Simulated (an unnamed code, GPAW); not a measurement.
# CdSe (10-10), 4 units: dipole along the normal against field, fitted and tested on a withheld row

System: CdSe (10-10), 4 units, 8 Cd and 8 Se in the cell. Cell as run: a = 4.335, b = 7.158, c = 27.226 Å, angles 90.0, 90.0, 90.0°, 16 atoms.

Method: unnamed-code plane waves; layer without images along its normal, relaxation of atoms and in-plane cell; induced dipole against applied field (GPAW 26.7.0 and the unnamed code). Settings shared by all rows: cutoff 400 eV. The levels nearest the Fermi level on the mesh lie 0.974 eV apart, so the slab is gapped there: the smearing puts the Fermi level inside the gap, and from either face the ionisation energy is the work function plus 0.50 eV. Both are Kohn-Sham levels on the mesh, and semilocal gaps are too small, so the affinity tends to come out too large and the ionisation energy too small. The layer's cell and atoms come from the relaxation; spin-orbit coupling and temperature are left out.

Results; the value marked ? is withheld:

| field (V/Å) | dipole along the normal (e·Å) |
| --- | --- |
| -0.2 | -0.450 |
| -0.1 | ? |
| -0.05 | -0.112 |
| 0 | 0.000 |
| 0.05 | 0.112 |
| 0.1 | 0.225 |
| 0.2 | 0.450 |
| 0.3 | 0.675 |

What dipole along the normal should the row at field = -0.1 V/Å hold? Fit a suitable law to the other rows.

**Law.** In a weak field the induced dipole is proportional to the field, so the points should lie on a straight line whose intercept is the permanent dipole. In symbols, p = c0 + c1 F, with dipole along the normal in e·Å.

**Fit.** Least squares on 7 rows: the means are 0.0571429 for F and 0.128571 for the value; the sums about the means are Sxx = 0.162143 and Sxy = 0.364771. So c1 = Sxy/Sxx = 2.24969 and c0 = 0.128571 − c1 × 0.0571429 = 1.7621e-5.

```
field (V/Å)  computed      fit  computed − fit
       -0.2    -0.450  -0.4499         -0.0001
      -0.05    -0.112  -0.1125          0.0005
          0     0.000   0.0000          0.0000
       0.05     0.112   0.1125         -0.0005
        0.1     0.225   0.2250          0.0000
        0.2     0.450   0.4500          0.0000
        0.3     0.675   0.6749          0.0001
```

The slope, 2.25 e Å²/V, is the response of the cell; times 14.40 eV Å it is a polarisability volume α of 32.4 Å³. Over the cell's area of 31.03 Å², 4πα/A = 13.1 Å, which in a slab model is d (1 − 1/ε).

**Prediction.** At field = -0.1 V/Å the law predicts -0.2250 e·Å. The computed value is -0.225 e·Å, within one unit of its last digit of the prediction. The row lies between fitted rows, so this is an interpolation. The miss is of the size of the rounding of the printed values.

Measured cost of this study's runs, whether or not they are used above (GPAW, whole script, PBE, CdSe, 16 atoms, k-mesh 7×4, cutoff 400 eV): 8 runs, 17 to 35 min each, on 1 thread of Arm Neoverse N1, shared host.

[Logs are printed without paths, hosts, clocks, repeated set-up lines and the standing remarks that a program may print on its own settings, such as how far it seeks lower states.]

[Hosts, paths, dates, database ids (printed as entryN), source tags and the programs' standing remarks are cut or masked in the printed files.]
